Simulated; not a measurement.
# Changed inputs in constrained RPA: MnO2 (1T sheet)

Wanted: the sensitivity and cost of U and J for MnO2 (1T sheet).

Calculated with an electronic-structure code; constrained RPA on PBEsol, plane waves, PAW.

Report form: the programs' logs are mostly left out.

### 1. The structure

The cell holds 3 atoms: 1 Mn and 2 O. Cell: a = 2.735 Å, b = 2.735 Å, c = 28.557 Å, α = 90.0°, β = 90.0°, γ = 120.0°. Vacuum lies along c.

The structure was relaxed with PBEsol. The structure was generated from a model, not taken from a measurement. The runs that relaxed it are not among those shown. The program's search for lower electronic states was switched off, so nothing shows that the state found is the lowest. The default PAW set here is soft_2. Its files were made with PBE. The Coulomb interaction is cut off across the vacuum.

### 2. Base: Mn t2g, bands v2 to c1, 6×6×1 mesh, medium accuracy

Constrained RPA screens the interaction with every transition except those inside the target bands, which a later many-body model would treat itself.

input.yaml reads:

```yaml
crystal:
  lattice:
    - [0.0, 1.93377724, 1.93377724]
    - [1.93377724, -1.93377724, 0.0]
    - [16.48760825, 16.48760825, -16.48760825]
  atoms:
    - { symbol: Mn, position: [0.0, 0.0, 0.3217853089] }
    - { symbol: O, position: [0.3333333333, 0.6666666667, 0.3567021927] }
    - { symbol: O, position: [0.6666666667, 0.3333333333, 0.2868684252] }
  periodic: [true, true, false]
kpoints:
  mp_grid: { grid: [9, 9, 1] }
hamiltonian:
  xc: pbesol
scf:
  occupations: { method: gaussian, width: 0.08 }
  n_extra_bands: 19
  max_iter: 150
  lower_state_search: "off"
output:
  crpa:
    kmesh: [6, 6, 1]
    target_bands: [v2, c1]
    projections: [{ species: Mn, l: d, shell: 3, orbitals: [dxz, dyz, dxy] }]
  local_orbitals:
    kmesh: [12, 12, 1]
    orbitals: [{ species: Mn, l: d, shell: 3, orbitals: [dxz, dyz, dxy] }]
    window: { bands: [v2, c1] }
    seedname: lo
```

Launch:

```sh
dft run input.yaml --threads 8 --pin off --max-ram 14745MiB --backend cpu --events-out ev --progress --plain --runs-dir out
```

The job ended after 26 s (8 threads of Arm Neoverse V2, shared host; peak memory 1.9 GiB).

This step gave:

| Quantity | Value |
| --- | --- |
| U | 4.045 eV |
| U prime (inter-orbital) | 3.146 eV |
| J | 0.4265 eV |
| bare V | 17.34 eV |
| bare J | 0.5893 eV |
| stated bound on U | 0.009902 eV |
| U over bare V | 0.2333 |
| electrons in the window | 3.000 |
| head of the constrained inverse dielectric matrix | 0.6684 |
| least eigenvalue of the projection's overlap | 0.5981 |
| target functions | 3 |
| bands in the sums | 30 |
| r.m.s. miss of the model bands | 0.003680 eV |
| width of the target bands | 1.792 eV |
| weight of the projected orbitals in the window | 0.7869 |

On the Mn t2g shell, screening brings the on-site interaction from 17.3 eV down to U = 4.04 eV.

### 3. Changed: 9×9×1 mesh

input.yaml, as its differences from that of step 2:

```diff
@@ -21,9 +21,4 @@
   crpa:
-    kmesh: [6, 6, 1]
+    kmesh: [9, 9, 1]
     target_bands: [v2, c1]
     projections: [{ species: Mn, l: d, shell: 3, orbitals: [dxz, dyz, dxy] }]
-  local_orbitals:
-    kmesh: [12, 12, 1]
-    orbitals: [{ species: Mn, l: d, shell: 3, orbitals: [dxz, dyz, dxy] }]
-    window: { bands: [v2, c1] }
-    seedname: lo
```

Run time: 77 s. Hardware: 8 threads; peak memory 2 GiB; 9.6 min of CPU time.

Numbers from this step:

```yaml
u: 4.043 eV
u_prime_inter_orbital: 3.149 eV
j: 0.4247 eV
bare_v: 17.27 eV
bare_j: 0.5873 eV
stated_bound_on_u: 0.007134 eV
u_over_bare_v: 0.2341
electrons_in_the_window: 3.000
head_of_the_constrained_inverse_dielectric_matrix: 0.6842
least_eigenvalue_of_the_projection_s_overlap: 0.5910
target_functions: 3
bands_in_the_sums: 30
width_of_the_target_bands: 1.792 eV
weight_of_the_projected_orbitals_in_the_window: 0.7869
```

On the Mn t2g shell, screening brings the on-site interaction from 17.3 eV down to U = 4.04 eV.

### 4. Changed: accuracy high

input.yaml, as its differences from that of step 3:

```diff
@@ -21,4 +21,5 @@
   crpa:
-    kmesh: [9, 9, 1]
+    kmesh: [6, 6, 1]
     target_bands: [v2, c1]
     projections: [{ species: Mn, l: d, shell: 3, orbitals: [dxz, dyz, dxy] }]
+    accuracy: high
```

Run time: 32 s. Hardware: 8 threads; peak memory 1.9 GiB; 3.8 min of CPU time.

Numbers from this step:

```
U                                                 : 4.046 eV
U prime (inter-orbital)                           : 3.147 eV
J                                                 : 0.4267 eV
bare V                                            : 17.34 eV
bare J                                            : 0.5893 eV
stated bound on U                                 : 9.02e-4 eV
U over bare V                                     : 0.2333
electrons in the window                           : 3.000
head of the constrained inverse dielectric matrix : 0.6684
least eigenvalue of the projection's overlap      : 0.5981
target functions                                  : 3
bands in the sums                                 : 30
width of the target bands                         : 1.792 eV
weight of the projected orbitals in the window    : 0.7869
```

On the Mn t2g shell, screening brings the on-site interaction from 17.3 eV down to U = 4.05 eV.

### 5. Changed: accuracy low

input.yaml, as its differences from that of step 4:

```diff
@@ -24,2 +24,2 @@
     projections: [{ species: Mn, l: d, shell: 3, orbitals: [dxz, dyz, dxy] }]
-    accuracy: high
+    accuracy: low
```

Elapsed: 18 s, on 8 threads; peak memory 1.8 GiB.

This step gave:

- U: 4.032 eV
- U prime (inter-orbital): 3.135 eV
- J: 0.4255 eV
- bare V: 17.34 eV
- bare J: 0.5893 eV
- stated bound on U: 0.06944 eV
- U over bare V: 0.2325
- electrons in the window: 3.000
- head of the constrained inverse dielectric matrix: 0.6684
- least eigenvalue of the projection's overlap: 0.5981
- target functions: 3
- bands in the sums: 30
- width of the target bands: 1.792 eV
- weight of the projected orbitals in the window: 0.7869

On the Mn t2g shell, screening brings the on-site interaction from 17.3 eV down to U = 4.03 eV.

### 6. Changed: spin-orbit coupling, which the program doesn't serve

This step: constrained RPA on PBEsol with spin-orbit coupling, plane waves, PAW.

input.yaml, as its differences from that of step 5:

```diff
@@ -19,2 +19,5 @@
   lower_state_search: "off"
+magnetization:
+  noncollinear: true
+  spin_orbit: true
 output:
@@ -24,2 +27 @@
     projections: [{ species: Mn, l: d, shell: 3, orbitals: [dxz, dyz, dxy] }]
-    accuracy: low
```

Run time: 0.02 s. Hardware: 8 threads; peak memory 0.033 GiB.

The input was rejected at the start.

The program's message: “Error: output.crpa with magnetization.noncollinear: true — the cRPA pipeline runs scalar-band solve channels only (unpolarised or collinear) — spinor oscillator elements are not implemented; use a col …”

The fault put into this input: spin-orbit coupling, which the program doesn't serve.

### 7. Changed: strain -1.5%

This step: constrained RPA on PBEsol, plane waves, PAW.

The cell differs from the one that the last finished run ended in (a 2.735 → 2.694 Å, b 2.735 → 2.694 Å).

input.yaml, the sections that differ from step 6:

```yaml
crystal:
  lattice:
    - [0.0, 1.9047705814, 1.9047705814]
    - [1.9047705814, -1.9047705814, 0.0]
    - [16.48760825, 16.48760825, -16.48760825]
  atoms:
    - { symbol: Mn, position: [0.0, 0.0, 0.3217853089] }
    - { symbol: O, position: [0.3333333333, 0.6666666667, 0.3567021927] }
    - { symbol: O, position: [0.6666666667, 0.3333333333, 0.2868684252] }
  periodic: [true, true, false]
output:
  crpa:
    kmesh: [6, 6, 1]
    target_bands: [v2, c1]
    projections: [{ species: Mn, l: d, shell: 3, orbitals: [dxz, dyz, dxy] }]
  local_orbitals:
    kmesh: [12, 12, 1]
    orbitals: [{ species: Mn, l: d, shell: 3, orbitals: [dxz, dyz, dxy] }]
    window: { bands: [v2, c1] }
    seedname: lo
# kpoints, hamiltonian, scf: as in step 6
# magnetization: removed
```

Elapsed: 24 s, on 8 threads; peak memory 1.9 GiB; 2.8 min of CPU time.

Numbers from this step:

```
U                                                 : 4.089 eV
U prime (inter-orbital)                           : 3.196 eV
J                                                 : 0.4231 eV
bare V                                            : 17.24 eV
bare J                                            : 0.5829 eV
stated bound on U                                 : 0.01014 eV
U over bare V                                     : 0.2372
electrons in the window                           : 3.000
head of the constrained inverse dielectric matrix : 0.6710
least eigenvalue of the projection's overlap      : 0.5887
target functions                                  : 3
bands in the sums                                 : 30
r.m.s. miss of the model bands                    : 0.004369 eV
width of the target bands                         : 1.852 eV
weight of the projected orbitals in the window    : 0.7787
```

On the Mn t2g shell, screening brings the on-site interaction from 17.2 eV down to U = 4.09 eV.

### 8. Changed: potentials

input.yaml, the sections that differ from step 7:

```yaml
crystal:
  lattice:
    - [0.0, 1.93377724, 1.93377724]
    - [1.93377724, -1.93377724, 0.0]
    - [16.48760825, 16.48760825, -16.48760825]
  atoms:
    - { symbol: Mn, position: [0.0, 0.0, 0.3217853089] }
    - { symbol: O, position: [0.3333333333, 0.6666666667, 0.3567021927] }
    - { symbol: O, position: [0.6666666667, 0.3333333333, 0.2868684252] }
  periodic: [true, true, false]
hamiltonian:
  xc: pbesol
  pseudopotentials: { kind: paw, source: dft }
output:
  crpa:
    kmesh: [6, 6, 1]
    target_bands: [v2, c1]
    projections: [{ species: Mn, l: d, shell: 3, orbitals: [dxz, dyz, dxy] }]
# kpoints, scf: as in step 7
```

The job ended after 61 s (8 threads; peak memory 4 GiB; 7.6 min of CPU time).

Numbers from this step:

```yaml
u: 4.042 eV
u_prime_inter_orbital: 3.147 eV
j: 0.4253 eV
bare_v: 17.34 eV
bare_j: 0.5902 eV
stated_bound_on_u: 0.01583 eV
u_over_bare_v: 0.2331
electrons_in_the_window: 3.000
head_of_the_constrained_inverse_dielectric_matrix: 0.6682
least_eigenvalue_of_the_projection_s_overlap: 0.6163
target_functions: 3
bands_in_the_sums: 30
width_of_the_target_bands: 1.791 eV
weight_of_the_projected_orbitals_in_the_window: 0.7990
```

On the Mn t2g shell, screening brings the on-site interaction from 17.3 eV down to U = 4.04 eV.

### 9. Side by side

Times are wall times on 8 threads of Arm Neoverse V2, shared host, good to a factor of about two.

```
          run  bare V (eV)  U (eV)  J (eV)  bound on U (eV)  width (eV)  time
target window        17.34   4.045   0.427           0.0099        1.79  26 s
   9×9×1 mesh        17.27   4.043   0.425           0.0071        1.79  77 s
accuracy high        17.34   4.046   0.427           0.0009        1.79  32 s
 accuracy low        17.34   4.032   0.425           0.0694        1.79  18 s
 strain -1.5%        17.24   4.089   0.423           0.0101        1.85  24 s
   potentials        17.34   4.042   0.425           0.0158        1.79  61 s
```

### 10. Outcome

| Item | Value |
| --- | --- |
| target window | U 4.04 eV, J 0.43 eV |
| 9×9×1 mesh | U 4.04 eV, J 0.42 eV |
| accuracy high | U 4.05 eV, J 0.43 eV |
| accuracy low | U 4.03 eV, J 0.43 eV |
| strain -1.5% | U 4.09 eV, J 0.42 eV |
| potentials | U 4.04 eV, J 0.43 eV |

In words: 9×9×1 mesh moves U by −0.001 eV (within the solver's bounds, for the mean over orbitals) at 3.0 times the time. Accuracy high moves U by +0.001 eV (within the solver's bounds, for the mean over orbitals). Accuracy low moves U by −0.01 eV (within the solver's bounds, for the mean over orbitals). Strain -1.5% moves U by +0.04 eV. Potentials moves U by −0.003 eV (within the solver's bounds, for the mean over orbitals) at 2.3 times the time. The printed bound covers the solver alone, not the mesh. The parent state is non-magnetic and the interaction static (zero frequency); U depends on the window and the orbitals, so it belongs to this model alone.

[Paths, hosts, dates, memory and timing lines, banners, echoed tables and standing remarks are left out of the program output.]

[Logs are printed without paths, hosts, clocks, repeated set-up lines and the standing remarks that a program may print on its own settings, such as how far it seeks lower states.]

[Runs of the session that timed out or met a known fault of the program may be left out.]

[Hosts, paths, dates, database ids (printed as entryN), source tags and the programs' standing remarks are cut or masked in the printed files.]
